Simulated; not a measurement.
# TiI2 (1T sheet): Hubbard U and Hund's J by constrained RPA

How strongly is the local Coulomb interaction screened in TiI2 (1T sheet)?

Method: non-magnetic PBE, then constrained RPA, plane waves, PAW.

This is a report of a sequence of runs, with most program output left out.

## Step 1: Starting point

The cell holds 3 atoms: 1 Ti and 2 I. Cell: a = 3.842 Å, b = 3.842 Å, c = 30.583 Å, α = 90.0°, β = 90.0°, γ = 120.0°. Vacuum lies along c.

The structure was relaxed with PBE. The structure was generated from a model, not taken from a measurement. The runs that relaxed it are not among those shown. The program's search for lower electronic states was switched off, so nothing shows that the state found is the lowest. Spin-orbit coupling is left out unless a step names it. The default PAW set here is soft_2. Its files were made with PBE. The Coulomb interaction is cut off across the vacuum.

## Step 2: PBE bands and orbital weights

This step: DFT, PBE, plane waves, PAW.

The input, input.yaml:

```yaml
crystal:
  lattice:
    - [0.0, 2.71687646, 2.71687646]
    - [2.71687646, -2.71687646, 0.0]
    - [17.65698339, 17.65698339, -17.65698339]
  atoms:
    - { symbol: Ti, position: [0.0, 0.0, 0.3170311585] }
    - { symbol: I, position: [0.3333333333, 0.6666666667, 0.3747372312] }
    - { symbol: I, position: [0.6666666667, 0.3333333333, 0.2593250857] }
  periodic: [true, true, false]
kpoints:
  mp_grid: { grid: [6, 6, 1] }
  band_path:
    path:
      - [0.0, 0.0, 0.0]
      - [0.5, 0.0, 0.0]
      - [0.33333333, 0.33333333, 0.0]
      - [0.0, 0.0, 0.0]
    npoints: 10
hamiltonian:
  xc: pbe
scf:
  occupations: { method: gaussian, width: 0.08 }
  n_extra_bands: 19
  max_iter: 150
  lower_state_search: "off"
output:
  eigenvalues: true
  forces: true
  stress: true
  fatbands: true
  write_density: true
  write_potential: true
  elf: true
  volumetric_format: npy
```

The run is started by

```sh
$ dft run input.yaml --threads 4 --pin off --max-ram 14745MiB --backend cpu --events-out ev --progress --plain --runs-dir out
```

Elapsed: 11 s, on 4 threads of Arm Neoverse V2, shared host; peak memory 0.8 GiB.

The electronic bands at the labelled points (eV, zero at the Fermi level):

```csv
point,band 20,band 21,band 22,band 23,band 24,band 25,band 26,band 27
Γ,-3.25,-2.03,-2.03,-0.14,-0.06,-0.06,1.49,1.49
halfway,-3.54,-3.41,-2.82,-0.47,0.47,0.48,1.19,1.46
M,-4.13,-3.65,-3.26,-0.83,0.73,0.97,1.62,1.92
halfway,-4.14,-4.12,-4.04,-0.26,0.68,0.84,1.30,1.84
K,-4.73,-4.10,-4.10,0.46,0.46,0.52,1.48,1.48
halfway,-3.69,-3.64,-3.29,-0.06,0.05,0.75,1.11,1.51
Γ,-3.25,-2.03,-2.03,-0.14,-0.06,-0.06,1.49,1.49
```

Of the projections kept (Ti 3d, I 5p), the largest for each band there; the rest of the weight can lie on other orbitals:

```csv
point,band 20,band 21,band 22,band 23,band 24,band 25,band 26,band 27
Γ,I 5p 0.67,I 5p 0.99,I 5p 0.99,Ti 3d 0.86,Ti 3d 0.97,Ti 3d 0.97,Ti 3d 0.66,Ti 3d 0.66
M,I 5p 0.97,I 5p 0.74,I 5p 0.98,Ti 3d 0.88,Ti 3d 1.00,Ti 3d 0.94,Ti 3d 0.73,Ti 3d 0.62
K,I 5p 0.98,I 5p 0.83,I 5p 0.83,Ti 3d 0.88,Ti 3d 0.88,Ti 3d 0.92,Ti 3d 0.74,Ti 3d 0.74
Γ,I 5p 0.67,I 5p 0.99,I 5p 0.99,Ti 3d 0.86,Ti 3d 0.97,Ti 3d 0.97,Ti 3d 0.66,Ti 3d 0.66
```

Electrostatic potential energy in the ca plane at fractional y = 0.333, with atoms of I within 0.2 Å of it. With pseudopotentials it is smooth inside the atoms' cores, unlike the true potential.

Ten even steps from '0' (-20 eV) to '9' (0 eV), each cell a mean:
```
99999999999999998631136778888888999999999999
99999999999999997201103788999999999999999999
99999999999999996039911689999999999999999999
99999999999999996049921689999999999999999999
99999999999999997102202789999999999999999999
99999999999999998620026788888888999999999999
99999999999999999876677766776668999999999999
99999999999999999999887655664347899999999999
99999999999999999999987655664347899999999999
99999999999999999887777666776667999999999999
```
Columns run along c (16.0 Å, from fractional 0.03 to 0.55 of the cell; values clipped at the 3rd and 97th percentile), rows up along a (3.8 Å). Atoms in or near the plane, at fractional coordinates: I at (0.26, 0.67).

Valence density in the ca plane at fractional y = 0.333, with atoms of I within 0.2 Å of it. It is the smooth field of the valence electrons, not physical close to the nuclei.

Ten steps, logarithmic in the rise over the least value, from '0' (0 e/Å³) to '9' (15 e/Å³), each cell a mean:
```
00000000000000001233332111111111000000000000
00000000000000001356643210000000000000000000
00000000000000012479973210000000000000000000
00000000000000012489973210000000000000000000
00000000000000002357753210000000000000000000
00000000000000001234332111111111000000000000
00000000000000000112221111122221100000000000
00000000000000000001111111223322100000000000
00000000000000000001111111223322100000000000
00000000000000000112211111122221100000000000
```
Columns run along c (16.0 Å, from fractional 0.03 to 0.55 of the cell), rows up along a (3.8 Å). Atoms in or near the plane, at fractional coordinates: I at (0.26, 0.67).

## Step 3: Constrained RPA: Ti t2g, bands v1 to c2, 6×6×1 mesh, medium accuracy

Constrained RPA screens the interaction with every transition except those inside the target bands, which a later many-body model would treat itself.

This step: constrained RPA on PBE, plane waves, PAW.

input.yaml, the sections that differ from step 2:

```yaml
kpoints:
  mp_grid: { grid: [6, 6, 1] }
output:
  crpa:
    kmesh: [6, 6, 1]
    target_bands: [v1, c2]
    projections: [{ species: Ti, l: d, shell: 3, orbitals: [dxz, dyz, dxy] }]
  local_orbitals:
    kmesh: [12, 12, 1]
    orbitals: [{ species: Ti, l: d, shell: 3, orbitals: [dxz, dyz, dxy] }]
    window: { bands: [v1, c2] }
    seedname: lo
# crystal, hamiltonian, scf: as in step 2
```

Run time: 4.4 min. Hardware: 4 threads; peak memory 2.1 GiB; 17 min of CPU time.

This step gave:

* U: 3.569 eV
* U prime (inter-orbital): 2.868 eV
* J: 0.3339 eV
* bare V: 13.31 eV
* bare J: 0.4544 eV
* stated bound on U: 0.01306 eV
* U over bare V: 0.2682
* electrons in the window: 2.000
* head of the constrained inverse dielectric matrix: 0.6460
* least eigenvalue of the projection's overlap: 0.7943
* target functions: 3
* bands in the sums: 50
* r.m.s. miss of the model bands: 7.82e-4 eV
* width of the target bands: 1.804 eV
* weight of the projected orbitals in the window: 0.9027

On the Ti t2g shell, screening brings the on-site interaction from 13.3 eV down to U = 3.57 eV.

Kanamori averages over each shell's functions. Crpa shells, by row:

```csv
site,element,shell,orbitals,U (eV),U' (eV),J (eV),bare V (eV),bare V' (eV),bare J (eV),bound on U (eV)
1,Ti,3D,3,3.569,2.868,0.3339,13.31,12.37,0.4544,0.01306
```

Density-density elements U_iijj, eV. U matrix, by row:

```csv
orbital,Ti1 dxz,Ti1 dyz,Ti1 dxy
Ti1 dxz,3.569,2.868,2.868
Ti1 dyz,2.868,3.569,2.868
Ti1 dxy,2.868,2.868,3.569
```

Exchange elements U_ijji, eV. J matrix, by row:

```csv
orbital,Ti1 dxz,Ti1 dyz,Ti1 dxy
Ti1 dxz,-,0.334,0.334
Ti1 dyz,0.334,-,0.334
Ti1 dxy,0.334,0.334,-
```

Projected local orbitals of the target window. Electronic bands along the path, in eV, zero at the Fermi level; # counts the bands kept:

```csv
point,#1,#2,#3
Γ,-0.14,-0.06,-0.06
halfway,-0.47,0.47,0.48
M,-0.83,0.73,0.97
halfway,-0.26,0.68,0.84
K,0.46,0.46,0.52
halfway,-0.06,0.05,0.75
Γ,-0.14,-0.06,-0.06
```

The same for Kohn-Sham, solved directly:

```csv
point,#1,#2,#3
Γ,-0.14,-0.06,-0.06
M,-0.83,0.73,0.97
K,0.46,0.46,0.52
Γ,-0.14,-0.06,-0.06
```

Onsite levels, by row:

```csv
orbital,level less Fermi level (eV)
Ti1 dxz,0.2707
Ti1 dyz,0.2707
Ti1 dxy,0.2707
```

Largest distinct elements between sites. Hoppings, by row:

```csv
from,to,cell,distance (Å),t (eV)
Ti1 dxz,Ti1 dxz,1 1 0,3.842,-0.3153
Ti1 dxy,Ti1 dxy,1 1 0,3.842,0.083
Ti1 dxy,Ti1 dxy,0 2 0,7.684,-0.0317
Ti1 dxz,Ti1 dxy,0 1 0,3.842,0.0169
Ti1 dxz,Ti1 dxz,3 3 0,11.53,-0.0121
Ti1 dxz,Ti1 dxz,1 2 0,6.655,0.0111
Ti1 dyz,Ti1 dxy,1 -1 0,6.655,0.0099
Ti1 dyz,Ti1 dxz,0 -1 0,3.842,0.009
Ti1 dyz,Ti1 dxz,-2 1 0,10.17,0.0077
Ti1 dxy,Ti1 dxy,0 4 0,15.37,-0.0054
Ti1 dxy,Ti1 dyz,2 2 0,7.684,0.0051
Ti1 dxz,Ti1 dxz,1 -1 0,6.655,0.0045
```

## Step 4: Constrained RPA: Ti d, bands v1 to c4, 6×6×1 mesh, medium accuracy

input.yaml, the sections that differ from step 3:

```yaml
output:
  crpa:
    kmesh: [6, 6, 1]
    target_bands: [v1, c4]
    projections: [{ species: Ti, l: d, shell: 3 }]
  local_orbitals:
    kmesh: [12, 12, 1]
    orbitals: [{ species: Ti, l: d, shell: 3 }]
    window: { bands: [v1, c4] }
    seedname: lo
# crystal, kpoints, hamiltonian, scf: as in step 3
```

Elapsed: 6.9 min, on 4 threads; peak memory 2.2 GiB; 27 min of CPU time.

This step gave:

* U: 3.932 eV
* U prime (inter-orbital): 3.254 eV
* J: 0.3256 eV
* bare V: 13.31 eV
* bare J: 0.4237 eV
* stated bound on U: 0.01292 eV
* U over bare V: 0.2953
* electrons in the window: 2.000
* head of the constrained inverse dielectric matrix: 0.6658
* least eigenvalue of the projection's overlap: 0.6150
* target functions: 5
* bands in the sums: 54
* r.m.s. miss of the model bands: 6.08e-4 eV
* width of the target bands: 2.747 eV
* weight of the projected orbitals in the window: 0.8267

On the Ti d shell, screening brings the on-site interaction from 13.3 eV down to U = 3.93 eV.

Kanamori averages over each shell's functions. Crpa shells, by row:

```csv
site,element,shell,orbitals,U (eV),U' (eV),J (eV),bare V (eV),bare V' (eV),bare J (eV),bound on U (eV)
1,Ti,3D,5,3.932,3.254,0.3256,13.31,12.42,0.4237,0.01292
```

Density-density elements U_iijj, eV. U matrix, by row:

```csv
orbital,Ti1 dz2,Ti1 dxz,Ti1 dyz,Ti1 dx2-y2,Ti1 dxy
Ti1 dz2,3.734,3.348,3.348,2.993,3.098
Ti1 dxz,3.348,4.063,3.319,3.181,3.319
Ti1 dyz,3.348,3.319,4.063,3.181,3.319
Ti1 dx2-y2,2.993,3.181,3.181,3.734,3.431
Ti1 dxy,3.098,3.319,3.319,3.431,4.063
```

Exchange elements U_ijji, eV. J matrix, by row:

```csv
orbital,Ti1 dz2,Ti1 dxz,Ti1 dyz,Ti1 dx2-y2,Ti1 dxy
Ti1 dz2,-,0.258,0.258,0.371,0.375
Ti1 dxz,0.258,-,0.367,0.336,0.367
Ti1 dyz,0.258,0.367,-,0.336,0.367
Ti1 dx2-y2,0.371,0.336,0.336,-,0.219
Ti1 dxy,0.375,0.367,0.367,0.219,-
```

Projected local orbitals of the target window. The electronic bands at the labelled points (eV, zero at the Fermi level; # counts the bands kept):

```csv
point,#1,#2,#3,#4,#5
Γ,-0.14,-0.06,-0.06,1.49,1.49
halfway,-0.47,0.47,0.48,1.19,1.46
M,-0.83,0.73,0.97,1.62,1.92
halfway,-0.26,0.68,0.84,1.30,1.84
K,0.46,0.46,0.52,1.48,1.48
halfway,-0.06,0.05,0.75,1.11,1.51
Γ,-0.14,-0.06,-0.06,1.49,1.49
```

The same for Kohn-Sham, solved directly:

```csv
point,#1,#2,#3,#4,#5
Γ,-0.14,-0.06,-0.06,1.49,1.49
M,-0.83,0.73,0.97,1.62,1.92
K,0.46,0.46,0.52,1.48,1.48
Γ,-0.14,-0.06,-0.06,1.49,1.49
```

Onsite levels, by row:

```csv
orbital,level less Fermi level (eV)
Ti1 dz2,1.426
Ti1 dxz,0.299
Ti1 dyz,0.299
Ti1 dx2-y2,1.426
Ti1 dxy,0.299
```

Largest distinct elements between sites. Hoppings, by row:

```csv
from,to,cell,distance (Å),t (eV)
Ti1 dxz,Ti1 dxz,-1 -1 0,3.842,-0.3292
Ti1 dx2-y2,Ti1 dx2-y2,0 1 0,3.842,-0.1069
Ti1 dx2-y2,Ti1 dx2-y2,0 2 0,7.684,0.0911
Ti1 dyz,Ti1 dyz,-1 -1 0,3.842,0.0851
Ti1 dz2,Ti1 dz2,-1 -1 0,3.842,-0.0731
Ti1 dz2,Ti1 dxy,0 1 0,3.842,0.068
Ti1 dz2,Ti1 dz2,2 0 0,7.684,0.0597
Ti1 dx2-y2,Ti1 dyz,1 0 0,3.842,-0.0589
Ti1 dz2,Ti1 dxy,-2 -1 0,6.655,0.0585
Ti1 dx2-y2,Ti1 dz2,-1 -1 0,3.842,0.0585
Ti1 dz2,Ti1 dx2-y2,-2 0 0,7.684,0.0543
Ti1 dyz,Ti1 dx2-y2,-1 -2 0,6.655,-0.0507
```

## Step 5: The windows together

Times are wall times on 4 threads of Arm Neoverse V2, shared host, good to a factor of about two.

```csv
target,bands,functions,width (eV),bare V (eV),U (eV),U′ (eV),J (eV),U/V,time
Ti t2g,v1–c2,3,1.80,13.31,3.57,2.87,0.33,0.27,4.4 min
Ti d,v1–c4,5,2.75,13.31,3.93,3.25,0.33,0.30,6.9 min
```

## Step 6: What came out

```yaml
ti_t2g: U 3.57 eV, U′ 2.87 eV, J 0.33 eV, bare V 13.3 eV
ti_d: U 3.93 eV, U′ 3.25 eV, J 0.33 eV, bare V 13.3 eV
method: constrained RPA on non-magnetic PBE, 6×6×1 mesh, static; search for lower states off
```

For Ti t2g, screening cuts the on-site interaction from 13.31 eV to 3.57 eV (27 %), while J goes only from 0.45 eV to 0.33 eV: the monopole is screened far more than the multipoles. U − 2J differs from U′ by +0.03 eV, so the Kanamori relation holds well. U is 2.0 times the width of the target bands. With the window Ti d U becomes 3.93 eV and the bare V 13.31 eV, so U/V goes from 0.27 to 0.30. The parent state is non-magnetic and the interaction static (zero frequency); U depends on the window and the orbitals, so it belongs to this model alone. The bands cross the Fermi level under this constraint, which need not be the crystal's state: magnetic order, correlation or a lattice distortion may open a gap.

[Paths, hosts, dates, memory and timing lines, banners, echoed tables and standing remarks are left out of the program output.]

[Logs are printed without paths, hosts, clocks, repeated set-up lines and the standing remarks that a program may print on its own settings, such as how far it seeks lower states.]

[Runs of the session that timed out or met a known fault of the program may be left out.]

[Hosts, paths, dates, database ids (printed as entryN), source tags and the programs' standing remarks are cut or masked in the printed files.]
